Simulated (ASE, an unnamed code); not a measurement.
# A ladder of settings on void in CeO2 (87 atoms), part 3 of 3

Aim: see how far forces, energy and pressure of void in CeO2 (87 atoms) move when the settings change, and what each change costs. A setting counts as converged where the r.m.s. difference of forces stays under 1 % of the r.m.s. force.

unnamed code; Kohn-Sham DFT, PBE, PAW (set soft_2), plane waves.

The cell: 29 Ce and 58 O. The main run has no spin polarisation. The Brillouin zone is sampled at Γ only, in a cell whose shortest periodic width is 11 Å. The levels lack spin–orbit coupling.

So far. Step 5 (Functional LDA): Forces differ from the reference by 110 meV/Å r.m.s., 11 % of their size; the pressure by -9.6 GPa. Step 6 (Dispersion D3(BJ)+ATM): Forces differ from the reference by 7.4 meV/Å r.m.s., 0.71 % of their size; the pressure by -2.3 GPa.

## 8. The reference in detail (continued)

Valence density in the bc plane at fractional x = 0.533, through the centre, with atoms of Ce within 0.45 Å of it. It is the smooth field of the valence electrons, not physical close to the nuclei.

Ten even steps from '_' (0.0 e/Å³) to '@' (2.3 e/Å³), each cell a mean:
```
##@@++..________________::##@@%%@@++..________________::**@@
**==::..________________..--++**==::....____________....--++
..........__________......................________..........
______........::::......____________......::::::........____
________..--##%%%%==..________________..--**%%%%++::________
________..++@@**%%%%::________________..++@@##%%%%::________
________..==@@%%@@##::________________..==@@@@@@##::________
________..::==**++--____________________..--++++--....______
______............__________________________............____
::........__________________________________________......::
%%**--..______________________________________________..==%%
**@@++..______________________________________________::##%%
%%@@++..______________________________________________::##@@
**==::..______________________________________________..--++
..........________________________________________..........
______......::::::..______________________::::::........____
________..--**@@%%++..__________________--##@@%%==..________
________..++@@++%%%%--________________..++@@++%%%%::________
________..==@@%%@@##::________________..==@@%%@@##::________
________..::==**++--....______________..::==**++--....______
______....................__________....................____
::::......__________........::::::......__________........::
%%##--..________________..++%%%%##--..________________..==%%
==@@**..________________::%%##==@@++..________________::##%%
```
Columns run along b (10.8 Å), rows up along c (10.8 Å). Atoms in or near the plane, at fractional coordinates: Ce at (0.00, 0.00), Ce at (0.25, 0.25), Ce at (0.00, 0.50), Ce at (0.25, 0.75), Ce at (0.50, 0.00), Ce at (0.75, 0.25), Ce at (0.75, 0.75).

Forces differ by site in this geometry: O atoms with 3 neighbours bear 1.6 eV/Å on average, against 0.98 eV/Å for those with 4. Mean Löwdin charges: Ce +0.90, O -0.43 e. Just under the Fermi level the largest share is O p (69 % of the projected weight), just over it Ce f (91 % of the projected weight).

## 9. Local order

These statistics describe the geometry on which the runs were made.

Density 6.54 g/cm³, 14.57 Å³ an atom.

g(r), total and by pair (bins of 0.1 Å):

| r (Å) | total | O-O | O-Ce | Ce-Ce |
| --- | --- | --- | --- | --- |
| 2.15 | 0.00 | 0.00 | 0.00 | 0.00 |
| 2.25 | 0.57 | 0.00 | 1.27 | 0.00 |
| 2.35 | 9.81 | 0.00 | 22.10 | 0.00 |
| 2.45 | 0.23 | 0.00 | 0.51 | 0.00 |
| 2.55 | 0.00 | 0.00 | 0.00 | 0.00 |
| 2.65 | 2.43 | 5.46 | 0.00 | 0.00 |
| 2.75 | 3.50 | 7.88 | 0.00 | 0.00 |
| 2.85 | 0.00 | 0.00 | 0.00 | 0.00 |
| 2.95 | 0.00 | 0.00 | 0.00 | 0.00 |
| 3.05 | 0.00 | 0.00 | 0.00 | 0.00 |
| 3.15 | 0.00 | 0.00 | 0.00 | 0.00 |
| 3.25 | 0.00 | 0.00 | 0.00 | 0.00 |
| 3.35 | 0.00 | 0.00 | 0.00 | 0.00 |
| 3.45 | 0.00 | 0.00 | 0.00 | 0.00 |
| 3.55 | 0.00 | 0.00 | 0.00 | 0.00 |
| 3.65 | 0.00 | 0.00 | 0.00 | 0.00 |
| 3.75 | 1.46 | 2.11 | 0.00 | 4.72 |
| 3.85 | 7.14 | 10.80 | 0.00 | 20.80 |
| 3.95 | 0.09 | 0.08 | 0.00 | 0.47 |
| 4.05 | 0.00 | 0.00 | 0.00 | 0.00 |
| 4.15 | 0.00 | 0.00 | 0.00 | 0.00 |
| 4.25 | 0.00 | 0.00 | 0.00 | 0.00 |
| 4.35 | 0.01 | 0.00 | 0.03 | 0.00 |
| 4.45 | 5.70 | 0.00 | 12.80 | 0.00 |
| 4.55 | 2.64 | 0.00 | 5.93 | 0.00 |
| 4.65 | 1.79 | 4.02 | 0.00 | 0.00 |
| 4.75 | 0.76 | 1.72 | 0.00 | 0.00 |
| 4.85 | 0.00 | 0.00 | 0.00 | 0.00 |
| 4.95 | 0.00 | 0.00 | 0.00 | 0.00 |
| 5.05 | 0.00 | 0.00 | 0.00 | 0.00 |
| 5.15 | 0.00 | 0.00 | 0.00 | 0.00 |
| 5.25 | 0.00 | 0.00 | 0.00 | 0.00 |
| 5.35 | 0.79 | 1.20 | 0.00 | 2.33 |
| 5.45 | 1.34 | 1.99 | 0.00 | 4.06 |
| 5.55 | 0.00 | 0.00 | 0.00 | 0.00 |
| 5.65 | 0.00 | 0.00 | 0.00 | 0.00 |
| 5.75 | 0.00 | 0.00 | 0.00 | 0.00 |
| 5.85 | 2.61 | 0.00 | 5.86 | 0.00 |
| 5.95 | 2.44 | 0.59 | 4.90 | 0.00 |
| 6.05 | 4.12 | 9.26 | 0.02 | 0.00 |
| 6.15 | 0.17 | 0.38 | 0.00 | 0.00 |
| 6.25 | 0.00 | 0.00 | 0.00 | 0.00 |
| 6.35 | 0.00 | 0.00 | 0.00 | 0.00 |
| 6.45 | 0.00 | 0.00 | 0.00 | 0.00 |

Bonds by pair of elements; cutoffs follow the first minimum of g(r), held within bounds set by covalent radii, and pairs that aren't listed don't count as bonded:

```csv
pair A-B,cutoff (Å),bonds,mean length (Å),spread (Å),shortest (Å),B about A,A about B
O-Ce,2.77,218,2.34,0.027,2.27,3.76,7.52
```

How many atoms have how many bonded neighbours:

```
element  mean  2   3   4  6  7   8
     Ce  7.52  0   0   0  5  4  20
      O  3.76  1  12  45  0  0   0
```

Bond angles (no mean is given where the spread exceeds 20°):

```csv
angle,count,mean (°),spread (°)
O-Ce-O,719,-,-
Ce-O-Ce,307,110,1.1
```

Bond length by coordination (bonds to H left out):

| element | coordination | atoms | mean bond length (Å) |
| --- | --- | --- | --- |
| Ce | 6 | 5 | 2.34 |
| Ce | 7 | 4 | 2.34 |
| Ce | 8 | 20 | 2.34 |
| O | 2 | 1 | 2.31 |
| O | 3 | 12 | 2.34 |
| O | 4 | 45 | 2.34 |

First main peaks of g(r), for some of the pairs, lie near 2.71 Å (O-O), 2.34 Å (O-Ce) and 3.83 Å (Ce-Ce). Counting bonds as in the table, 69 % of Ce atoms have 8 and 78 % of O atoms have 4 bonded neighbours.

A closer look about Ce75, which bears the longest force: 10 atoms, nearest first, numbered in the order of the input, with positions taken from that point.

```csv
atom,x,y,z,distance (Å),bonds,Löwdin charge (e),Fx,Fy,Fz (eV/Å)
Ce75,0.00,0.00,0.00,0.00,6,0.94,4.35,0.70,-1.43
O70,-1.35,1.31,-1.32,2.30,4,-0.44,-0.25,-0.29,1.64
O76,1.38,1.30,1.36,2.33,3,-0.41,-0.84,-1.19,-1.39
O74,1.37,1.31,-1.39,2.36,4,-0.42,-0.88,-0.59,1.04
O56,1.34,-1.40,-1.36,2.37,4,-0.43,-0.45,0.43,0.94
O49,1.39,-1.41,1.33,2.39,4,-0.45,-1.77,-0.11,-0.24
O54,-1.36,-1.42,-1.35,2.39,4,-0.45,0.03,0.62,1.73
Ce72,-2.70,2.64,0.01,3.78,6,0.91,1.65,3.67,-1.45
Ce78,-0.03,2.64,-2.73,3.80,8,0.91,1.64,-0.70,-1.17
Ce69,-2.68,-0.05,-2.71,3.81,8,0.90,1.08,-0.78,-1.98
```

The column of bonds counts only the pairs O-Ce within 2.77 Å; other neighbours, such as metal atoms beside each other in a compound, aren't counted, and periodic images can show an atom twice.

## 10. Results

| Item | Value |
| --- | --- |
| free energy per atom | -2571.7221 eV/atom |
| density | 6.539 g/cm³ |
| pressure | 2.126 GPa |
| r.m.s. force component | 1.041 eV/Å |
| wall time of the 5 DFT runs | 15 min |

Tightening the reference moves its forces by 0.0034 % with the preset high at the same cutoff, within the tolerance. No finished run tests a higher cutoff or a denser k-mesh on its own, so convergence there is open, and in a cell without a clear gap sampling can be the largest error. Among the changes of functional, dispersion, potentials or spin set against this reference, functional LDA moves the forces most, by 110 meV/Å r.m.s. (11 %).

Counting bands leaves a spacing of only 0.094 eV (at Γ alone), which the smearing bridges: 4 levels are partly filled by over 2 %, so a gap, if any, is small at this level. Forces differ by site in this geometry: O atoms with 3 neighbours bear 1.6 eV/Å on average, against 0.98 eV/Å for those with 4. Counting bonds as in the table, 69 % of Ce atoms have 8 and 78 % of O atoms have 4 bonded neighbours.

**Limits.** The geometry was built by rule, was displaced at random and isn't relaxed at this level: its force components are 1.0 eV/Å r.m.s. The pressure of 2.1 GPa belongs to a cell and atoms that aren't relaxed at this level.

Wall times in the study that this comes from, which may hold more runs than are used here (CeO2, 87 atoms), on shared hosts:

| program | run | level | k-mesh | cutoff | hardware | runs | wall time |
| --- | --- | --- | --- | --- | --- | --- | --- |
| ASE | building the cell | – | – | – | 1 thread of Intel Xeon at 2.80GHz (Skylake/Cascade Lake) | 1 | 0.64 s |
| unnamed code | SCF and DOS | PBE | 1×1×1 | 420 eV | 4 threads of Arm Neoverse V2 | 2 | 87 to 96 s each |
| unnamed code | SCF and DOS | PBE | 1×1×1 | 930 eV | 4 threads of Arm Neoverse V2 | 1 | 9.7 min |
| unnamed code | SCF and DOS | LDA | 1×1×1 | 420 eV | 4 threads of Arm Neoverse V2 | 1 | 68 s |
| unnamed code | SCF and DOS | PBE+D3(BJ) | 1×1×1 | 420 eV | 4 threads of Arm Neoverse V2 | 1 | 85 s |

[Logs are printed without paths, hosts, clocks, repeated set-up lines and the standing remarks that a program may print on its own settings, such as how far it seeks lower states.]

[Hosts, paths, dates, database ids (printed as entryN), source tags and the programs' standing remarks are cut or masked in the printed files.]
